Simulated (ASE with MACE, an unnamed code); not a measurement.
# A vacancy of Ru at several sites of (11-21) twin boundary in hcp Ru (64 atoms)

Aim: make a vacancy of Ru at several sites of (11-21) twin boundary in hcp Ru (64 atoms), relax each, and compare their energies.

Method: Kohn-Sham DFT, PBE, PAW (set soft_2), plane waves, in the unnamed code.

## 1. The starting structure

The cell holds 64 atoms: 64 Ru. Its edges and angles: a = 9.405 Å, b = 5.068 Å, c = 21.374 Å, α = 90.0°, β = 90.0°, γ = 117.6°. It derives from Ru. Two grains of Ru, one the mirror image of the other in the boundary plane, two boundaries a cell; of 6 trial joints (lateral shifts, openings, close atoms taken out) the lowest after a short relaxation with the MACE-MP-0b2 potential was kept (shift [0.5, 0.5] of the surface cell, opening 1.07 Å, one of each pair under 1.88 Å removed), then its atoms and the cell's length along the normal were relaxed with that potential. Lattice constants are starting values near those of PBE. Regions: lower grain, 32 atoms (32 Ru); upper grain, 32 atoms (32 Ru).

Limits known from the start: The cell is under 6 Å thick along one periodic direction, so every atom has periodic images of itself close by, which move with it and show among its neighbours and in g(r).

## 2. Single point at the start

A single point comes first, to see the forces before anything moves.

input.yaml reads:

```yaml
crystal:
  lattice:
    - [9.40504, 0.0, 0.0]
    - [-2.35126, 4.49012, 0.0]
    - [0.0, 0.0, 21.37441]
  atoms:
    - { symbol: Ru, position: [0.28872, 0.0985, 0.99266] }
    - { symbol: Ru, position: [0.32086, 0.63967, 0.02614] }
    - { symbol: Ru, position: [0.05031, 0.18617, 0.05587] }
    - { symbol: Ru, position: [0.09527, 0.7254, 0.08696] }
    - { symbol: Ru, position: [0.31808, 0.26786, 0.1177] }
    - { symbol: Ru, position: [0.37082, 0.81549, 0.14812] }
    - { symbol: Ru, position: [0.09082, 0.36331, 0.17905] }
    - { symbol: Ru, position: [0.14454, 0.90995, 0.20987] }
    - { symbol: Ru, position: [0.36419, 0.45852, 0.24031] }
    - { symbol: Ru, position: [0.41783, 0.00497, 0.27115] }
    - { symbol: Ru, position: [0.13784, 0.55276, 0.30207] }
    - { symbol: Ru, position: [0.19069, 0.10055, 0.33248] }
    - { symbol: Ru, position: [0.41347, 0.64294, 0.36323] }
    - { symbol: Ru, position: [0.45843, 0.18193, 0.39438] }
    - { symbol: Ru, position: [0.18778, 0.72852, 0.42407] }
    - { symbol: Ru, position: [0.22033, 0.27013, 0.45755] }
    - { symbol: Ru, position: [0.53872, 0.5985, 0.95762] }
    - { symbol: Ru, position: [0.57086, 0.13967, 0.92414] }
    - { symbol: Ru, position: [0.30031, 0.68617, 0.89442] }
    - { symbol: Ru, position: [0.34527, 0.2254, 0.86332] }
    - { symbol: Ru, position: [0.56808, 0.76786, 0.83258] }
    - { symbol: Ru, position: [0.62082, 0.31549, 0.80216] }
    - { symbol: Ru, position: [0.34082, 0.86331, 0.77123] }
    - { symbol: Ru, position: [0.39454, 0.40995, 0.74041] }
    - { symbol: Ru, position: [0.61419, 0.95852, 0.70997] }
    - { symbol: Ru, position: [0.66783, 0.50497, 0.67914] }
    - { symbol: Ru, position: [0.38784, 0.05276, 0.64821] }
    - { symbol: Ru, position: [0.44069, 0.60055, 0.6178] }
    - { symbol: Ru, position: [0.66347, 0.14294, 0.58705] }
    - { symbol: Ru, position: [0.70843, 0.68193, 0.5559] }
    - { symbol: Ru, position: [0.43778, 0.22852, 0.52622] }
    - { symbol: Ru, position: [0.47033, 0.77013, 0.49274] }
    - { symbol: Ru, position: [0.78872, 0.0985, 0.99266] }
    - { symbol: Ru, position: [0.82086, 0.63967, 0.02614] }
    - { symbol: Ru, position: [0.55031, 0.18617, 0.05587] }
    - { symbol: Ru, position: [0.59527, 0.7254, 0.08696] }
    - { symbol: Ru, position: [0.81808, 0.26786, 0.1177] }
    - { symbol: Ru, position: [0.87082, 0.81549, 0.14812] }
    - { symbol: Ru, position: [0.59082, 0.36331, 0.17905] }
    - { symbol: Ru, position: [0.64454, 0.90995, 0.20987] }
    - { symbol: Ru, position: [0.86419, 0.45852, 0.24031] }
    - { symbol: Ru, position: [0.91783, 0.00497, 0.27115] }
    - { symbol: Ru, position: [0.63784, 0.55276, 0.30207] }
    - { symbol: Ru, position: [0.69069, 0.10055, 0.33248] }
    - { symbol: Ru, position: [0.91347, 0.64294, 0.36323] }
    - { symbol: Ru, position: [0.95843, 0.18193, 0.39438] }
    - { symbol: Ru, position: [0.68778, 0.72852, 0.42407] }
    - { symbol: Ru, position: [0.72033, 0.27013, 0.45755] }
    - { symbol: Ru, position: [0.03872, 0.5985, 0.95762] }
    - { symbol: Ru, position: [0.07086, 0.13967, 0.92414] }
    - { symbol: Ru, position: [0.80031, 0.68617, 0.89442] }
    - { symbol: Ru, position: [0.84527, 0.2254, 0.86332] }
    - { symbol: Ru, position: [0.06808, 0.76786, 0.83258] }
    - { symbol: Ru, position: [0.12082, 0.31549, 0.80216] }
    - { symbol: Ru, position: [0.84082, 0.86331, 0.77123] }
    - { symbol: Ru, position: [0.89454, 0.40995, 0.74041] }
    - { symbol: Ru, position: [0.11419, 0.95852, 0.70997] }
    - { symbol: Ru, position: [0.16783, 0.50497, 0.67914] }
    - { symbol: Ru, position: [0.88784, 0.05276, 0.64821] }
    - { symbol: Ru, position: [0.94069, 0.60055, 0.6178] }
    - { symbol: Ru, position: [0.16348, 0.14294, 0.58705] }
    - { symbol: Ru, position: [0.20843, 0.68193, 0.5559] }
    - { symbol: Ru, position: [0.93778, 0.22852, 0.52622] }
    - { symbol: Ru, position: [0.97033, 0.77013, 0.49274] }
kpoints:
  mp_grid: { grid: [2, 4, 1] }
hamiltonian:
  xc: pbe
scf:
  occupations: { method: fermi_dirac, width: 0.1 }
output:
  forces: true
```

Run with:

```sh
$ dft run input.yaml --threads 6 --pin off --max-ram 102400MiB --backend cuda --events-out ev --progress --plain --runs-dir out
```

Numbers of over 12 decimals in the logs are rounded to 6 here.

Log:

```text
Warning: the atoms were moved onto the symmetric positions of the space group found under crystal.symmetry.tolerance 1.0e-5 (fractional; no operation is sought that the atoms, as they stand in a round, miss by more than twice it, and no atom is moved by as much as it), and the run uses the moved positions. [...]
[...]
Pseudopotentials: kind: paw
Pseudopotential: Ru, paw, valence charge 16, recommended cutoff 420 eV (normal), Ru.paw
[... 5 lines on functional and potentials left out ...]
device memory: the entry about to start is reckoned to put 25.3 GiB on a device that reports 66.8 GiB free
GPU FFT provider: cuFFT
GPU libraries: cuBLAS 13.8.2, cuFFT 12.4.0, cuSOLVER 12.3.4
Crystal: 64 atoms, lattice volume = 902.636 Å³
Basis set: ecut = 420 eV, 17675 PW (Γ), exchange–correlation on 128×72×288 points (8 copies of the dense FFT grid, shifted against one another)
Bands: 615, of which v1, the nominal top of the filled ones, is band 512 counted from 1 (511 counted from 0)
Symmetry: 4 space group operations
Space group: Pc (ITA 7), of the structure as read, at distance tolerance 9.7e-5 Å
k-points: 6 of 8 (time reversal used)
[... 3 lines on functional and potentials left out ...]
Initial density: superposition of atomic densities (neutral atoms: chi_scale 0, normalization atom), corrected by the library's trained network
Initial wavefunctions: pseudopotential atomic-orbital guess
GPU buffer pool allocated for 331776 grid points (all kernels)
GPU transforms: local potential and band sums: pruned to the plane-wave sphere, on 64×36×144
[...]
SCF iter   1: F=—  HF=-376231.040452 eV  |F-HF|=—  |Δ(HF+E_count)|=         —  Δρ=1.08e-2  dr2=4.95e0  ethr=1.77e-3  ⟨swp⟩=5.0  Hψ=11230  notcnv=0  defer=8
preconditioner: auto → Kerker (q_TF=auto, 2.786 Å⁻¹)  [metal: Δε(μ)=0.016 eV  Ē_g=4.591 eV  σ=0.100 eV  W_gap=0.04  n_scr=332 (ndim 8)  ℏωp=28.0 eV  f_vac=0.000  D(μ)=63.68/eV (n_scr^D=696)]
[...]
SCF iter   7: F=—  HF=-376231.060360 eV  |F-HF|=—  |Δ(HF+E_count)|=   2.34e-5  Δρ=6.10e-6  dr2=3.13e-7  ethr=3.34e-10  ⟨swp⟩=2.2  Hψ=6385  notcnv=0  defer=32
SCF iter   8: F=-376231.060359 eV  HF=-376231.060360 eV  |F-HF|=1.58e-8  |Δ(HF+E_count)|=   2.58e-8  Δρ=1.28e-6  dr2=2.47e-8  ethr=9.77e-12  ⟨swp⟩=3.0  Hψ=9931  notcnv=0
SCF 1 converged in 8 iterations: F = -376231.060359 eV  dr2 = 2.47e-8
[...]
SCF converged after 8 iterations
Free energy (F): -376231.060359 eV
Harris-Foulkes:  -376231.060360 eV  (|F-HF|=1.58e-8)
Internal energy: -376228.952607 eV  (E = F + TS)
E sigma→0 (E₀):  -376230.006483 eV
Entropy (-TS):   -2.107752 eV (-32.934 meV/atom)
Fermi energy:    22.484970 eV
--- Per-component energies (eV) ---
[...]
Σ components = -376231.060359   (vs F -376231.060359, Δ=0.00e0)
--- Forces (eV/Å), atoms counted from 1 ---
  atom   1  Ru    -0.16966237     0.09289791     0.03012342
  atom   2  Ru     0.32502142    -0.29340317    -0.11084919
  atom   3  Ru    -0.07919133    -0.16755413    -0.22260637
  atom   4  Ru    -0.15982568     0.13727113    -0.29519331
[...]
atom  64  Ru     0.16536402    -0.10076597     0.02578090
  max |Σ_I F_I| component: 1.42e-6 eV/Å
```

Run time: 9.7 s. Hardware: 1 × NVIDIA H100 80GB HBM3 with 6 threads of AMD EPYC 7R13 (Zen 3), shared host; peak memory 1.3 GiB; 8 s of CPU time.

Reading the cycles: dr2 is the Hartree energy of the density residual (eV), the measure of convergence; HF is the Harris–Foulkes estimate of the energy, which meets the free energy F at convergence.

That memory is the host's; the program planned 25.3 GiB on the GPU.

The program notes that positions were snapped to a detected symmetry.

The r.m.s. force at the start is 0.17 eV/Å.

## 3. Relaxation

The atoms are relaxed in the fixed cell, aiming at the force tolerance of the input.

input.yaml reads:

```yaml
crystal:
  lattice:
    - [9.40504, 0.0, 0.0]
    - [-2.35126, 4.49012, 0.0]
    - [0.0, 0.0, 21.37441]
  atoms:
    [... the 64 atom lines of step 2 ...]
kpoints:
  mp_grid: { grid: [2, 4, 1] }
hamiltonian:
  xc: pbe
scf:
  occupations: { method: fermi_dirac, width: 0.1 }
output:
  forces: true
relax:
  f_tol: 0.05
  max_steps: 150
```

Log:

```text
[...]
GPU FFT provider: cuFFT
GPU libraries: cuBLAS 13.8.2, cuFFT 12.4.0, cuSOLVER 12.3.4
Crystal: 64 atoms, lattice volume = 902.636 Å³
Basis set: ecut = 420 eV, 17675 PW (Γ), exchange–correlation on 128×72×288 points (8 copies of the dense FFT grid, shifted against one another)
Bands: 615, of which v1, the nominal top of the filled ones, is band 512 counted from 1 (511 counted from 0)
Symmetry: 4 space group operations
[...]
k-points: 6 of 8 (time reversal used)
[...]
GPU buffer pool allocated for 331776 grid points (all kernels)
[...]
SCF iter   1: F=—  HF=-376231.040452 eV  |F-HF|=—  |Δ(HF+E_count)|=         —  Δρ=1.08e-2  dr2=4.95e0  ethr=1.77e-3  ⟨swp⟩=5.0  Hψ=11230  notcnv=0  defer=8
[...]
SCF iter   5: F=—  HF=-376231.060361 eV  |F-HF|=—  |Δ(HF+E_count)|=   1.36e-4  Δρ=7.40e-5  dr2=1.61e-4  ethr=3.45e-7  ⟨swp⟩=2.0  Hψ=3986  notcnv=0  defer=32
SCF iter   6: F=-376231.060358 eV  HF=-376231.060360 eV  |F-HF|=1.46e-6  |Δ(HF+E_count)|=   1.31e-6  Δρ=2.18e-5  dr2=3.43e-6  ethr=6.10e-9  ⟨swp⟩=2.0  Hψ=12068  notcnv=0
SCF 1 converged in 6 iterations: F = -376231.060358 eV  dr2 = 3.43e-6
[...]
relax step   1: F+E_penalty+E_count = -376231.06035834 eV  Δ(F+E_penalty+E_count) = +0.000e0 eV  max|allowed force component| = 3.271e-1 eV/Å  Δτ_max = 0.0000 Å  (6 SCF iters, dr2 threshold 6.25e-5 eV, accepted)
[...]
relax step   2: F+E_penalty+E_count = -376231.19688695 eV  Δ(F+E_penalty+E_count) = -1.365e-1 eV  max|allowed force component| = 2.372e-1 eV/Å  Δτ_max = 0.0646 Å  (6 SCF iters, dr2 threshold 6.69e-6 eV, accepted)
[...]
relax step   3: F+E_penalty+E_count = -376231.29858256 eV  Δ(F+E_penalty+E_count) = -1.017e-1 eV  max|allowed force component| = 7.952e-2 eV/Å  Δτ_max = 0.0499 Å  (7 SCF iters, dr2 threshold 3.52e-6 eV, accepted)
[...]
relax step   4: F+E_penalty+E_count = -376231.31161637 eV  Δ(F+E_penalty+E_count) = -1.303e-2 eV  max|allowed force component| = 3.457e-2 eV/Å  Δτ_max = 0.0256 Å  (7 SCF iters, accepted)
SCF converged after 7 iterations
Free energy (F): -376231.311616 eV
[...]
Internal energy: -376229.221674 eV  (E = F + TS)
E sigma→0 (E₀):  -376230.266645 eV
Entropy (-TS):   -2.089942 eV (-32.655 meV/atom)
Fermi energy:    22.483445 eV
[...]
Σ components = -376231.311616   (vs F -376231.311616, Δ=0.00e0)
--- Forces (eV/Å), atoms counted from 1 ---
  atom   1  Ru    -0.01008845    -0.01029732     0.01573903
  atom   2  Ru    -0.01756863    -0.01226074     0.01068628
  atom   3  Ru     0.02702085     0.03457311    -0.01036123
  atom   4  Ru     0.00509678    -0.00680865     0.01253111
[...]
atom  64  Ru     0.00930022     0.01112995     0.01670954
  max |Σ_I F_I| component: 3.21e-6 eV/Å
--- Relaxed structure (4 steps of the walk, 4 accepted, 0 SCFs on fresh bases) ---
  F+E_penalty+E_count = -376231.31161637 eV   max|allowed force component| = 3.457e-2 eV/Å
  atoms:
    - { symbol: Ru, position: [0.285555, 0.095115, 0.993247] }
    - { symbol: Ru, position: [0.321766, 0.632997, 0.025962] }
    - { symbol: Ru, position: [0.048251, 0.181991, 0.054210] }
    - { symbol: Ru, position: [0.094613, 0.726984, 0.085309] }
[...]
- { symbol: Ru, position: [0.973201, 0.773216, 0.493247] }
```

It took 16 s on 1 × NVIDIA H100 80GB HBM3 with 6 threads; peak memory 1.3 GiB.

That memory is the host's; the program planned 25.3 GiB on the GPU.

The relaxation converged after 4 steps, 0.251 eV below its start, with a largest force component of 0.035 eV/Å.

## 4. Single point at the relaxed geometry

The electronic structure is read at the final geometry, in a run of its own.

input.yaml reads:

```yaml
crystal:
  lattice:
    - [9.40504, 0.0, 0.0]
    - [-2.35126, 4.49012, 0.0]
    - [0.0, 0.0, 21.37441]
  atoms:
    - { symbol: Ru, position: [0.28555, 0.09511, 0.99325] }
    - { symbol: Ru, position: [0.32177, 0.633, 0.02596] }
    - { symbol: Ru, position: [0.04825, 0.18199, 0.05421] }
    - { symbol: Ru, position: [0.09461, 0.72698, 0.08531] }
    - { symbol: Ru, position: [0.31868, 0.27043, 0.11684] }
    - { symbol: Ru, position: [0.37162, 0.81882, 0.14727] }
    [... 52 atom lines left out ...]
    - { symbol: Ru, position: [0.88712, 0.04951, 0.64727] }
    - { symbol: Ru, position: [0.94008, 0.59791, 0.61684] }
    - { symbol: Ru, position: [0.16415, 0.14135, 0.58531] }
    - { symbol: Ru, position: [0.21048, 0.68632, 0.5542] }
    - { symbol: Ru, position: [0.93697, 0.23535, 0.52596] }
    - { symbol: Ru, position: [0.9732, 0.77322, 0.49325] }
kpoints:
  mp_grid: { grid: [2, 4, 1] }
hamiltonian:
  xc: pbe
scf:
  occupations: { method: fermi_dirac, width: 0.1 }
output:
  forces: true
  stress: true
  populations: true
  dos:
    method: { smearing: { sigma: 0.08 } }
    de: 0.1
    projected:
      site_lists:
        Ru: [Ru]
        lower_grain: [0, 1, 2, 3, 4, 5, 6, 7, 8, 9, 10, 11, 12, 13, 14, 15, 32, 33, 34, 35, 36, 37, 38, 39, 40, 41, 42, 43, 44, 45, 46, 47]
        upper_grain: [16, 17, 18, 19, 20, 21, 22, 23, 24, 25, 26, 27, 28, 29, 30, 31, 48, 49, 50, 51, 52, 53, 54, 55, 56, 57, 58, 59, 60, 61, 62, 63]
  eigenvalues: true
  write_density: true
  write_potential: true
  volumetric_format: npy
```

Log:

```text
[...]
Warning: at least one further symmetry operation maps every atom of the structure, as the run holds it, onto an atom to within 3.11e-5 (fractional), and is not used: no operation is sought that the atoms, as the run holds them, miss by more than 2.00e-5, twice crystal.symmetry.tolerance (1.0e-5). [...]
[...]
GPU FFT provider: cuFFT
GPU libraries: cuBLAS 13.8.2, cuFFT 12.4.0, cuSOLVER 12.3.4
Crystal: 64 atoms, lattice volume = 902.636 Å³
Basis set: ecut = 420 eV, 17675 PW (Γ), exchange–correlation on 128×72×288 points (8 copies of the dense FFT grid, shifted against one another)
Bands: 615, of which v1, the nominal top of the filled ones, is band 512 counted from 1 (511 counted from 0)
Symmetry: 4 space group operations
[...]
k-points: 6 of 8 (time reversal used)
[...]
GPU buffer pool allocated for 331776 grid points (all kernels)
[...]
SCF iter   1: F=—  HF=-376231.228103 eV  |F-HF|=—  |Δ(HF+E_count)|=         —  Δρ=9.15e-3  dr2=2.20e0  ethr=1.77e-3  ⟨swp⟩=5.0  Hψ=11080  notcnv=0  defer=13
[...]
SCF iter   8: F=-376231.311612 eV  HF=-376231.311612 eV  |F-HF|=1.04e-8  |Δ(HF+E_count)|=   1.63e-8  Δρ=1.01e-6  dr2=1.63e-8  ethr=9.77e-12  ⟨swp⟩=13.0  Hψ=30986  notcnv=0
SCF 1 converged in 8 iterations: F = -376231.311612 eV  dr2 = 1.63e-8
[...]
SCF converged after 8 iterations
Free energy (F): -376231.311612 eV
[...]
Internal energy: -376229.221645 eV  (E = F + TS)
E sigma→0 (E₀):  -376230.266628 eV
Entropy (-TS):   -2.089967 eV (-32.656 meV/atom)
Fermi energy:    22.483448 eV
[...]
--- Forces (eV/Å), atoms counted from 1 ---
  atom   1  Ru    -0.00966535    -0.01037436     0.01630452
  atom   2  Ru    -0.01807195    -0.01238833     0.01093827
  atom   3  Ru     0.02709346     0.03475328    -0.01042184
  atom   4  Ru     0.00548223    -0.00652978     0.01206563
  atom   5  Ru    -0.00266961    -0.00438094    -0.00131672
  atom   6  Ru     0.00430477    -0.00520788    -0.01015897
  atom   7  Ru     0.00343515    -0.00325008    -0.00933364
  atom   8  Ru    -0.00377772     0.00437615     0.00423932
  atom   9  Ru     0.00397483    -0.00447923    -0.00393274
  atom  10  Ru    -0.00368933     0.00279527     0.00977547
  atom  11  Ru    -0.00311490     0.00523578     0.00961466
  atom  12  Ru     0.00131158     0.00445987     0.00117521
  atom  13  Ru    -0.00730599     0.00704223    -0.01165111
  atom  14  Ru    -0.02558553    -0.03379534     0.00929210
[...]
atom  63  Ru     0.01908123     0.01050550     0.01147849
  atom  64  Ru     0.00919743     0.01123801     0.01712246
  max |Σ_I F_I| component: 1.23e-6 eV/Å
--- Stress (GPa, compression-positive) ---
       -1.346270       0.269785      -0.000000
        0.269785      -1.234929       0.000000
       -0.000000       0.000000     -10.324338
  P = ⅓ Tr σ = -4.3018 GPa (-43.018 kbar)
--- Band table (eV; the first three rows and the last of 6) ---
[...]
--- Löwdin populations: 64 sites ---
  site symbol       q [e]
     0     Ru     15.9266
     1     Ru     15.9119
     2     Ru     15.9114
[...]
63     Ru     15.9266
  spilling = 0.005675 (of n_electrons = 1024.000000)
```

It took 12 s on 1 × NVIDIA H100 80GB HBM3 with 6 threads; peak memory 2.3 GiB; 17 s of CPU time.

That memory is the host's; the program planned 28.7 GiB on the GPU.

The program notes that the atoms just miss a symmetry operation.

Read from the output:

```yaml
free_energy: -376231.3116 eV
free_energy_per_atom: -5878.6142 eV/atom
scf_cycles: 8
pressure: -4.302 GPa
r_m_s_force_component: 0.01227 eV/Å
longest_force: 0.04528 eV/Å
fermi_energy: 22.48 eV
levels_partly_filled_by_over_2_per_cent: 146
spilling_of_the_projection: 0.005675
```

(Part 1 of 3 ends here.)

[Logs are printed without paths, hosts, clocks, repeated set-up lines and the standing remarks that a program may print on its own settings, such as how far it seeks lower states.]

[Hosts, paths, dates, database ids (printed as entryN), source tags and the programs' standing remarks are cut or masked in the printed files.]
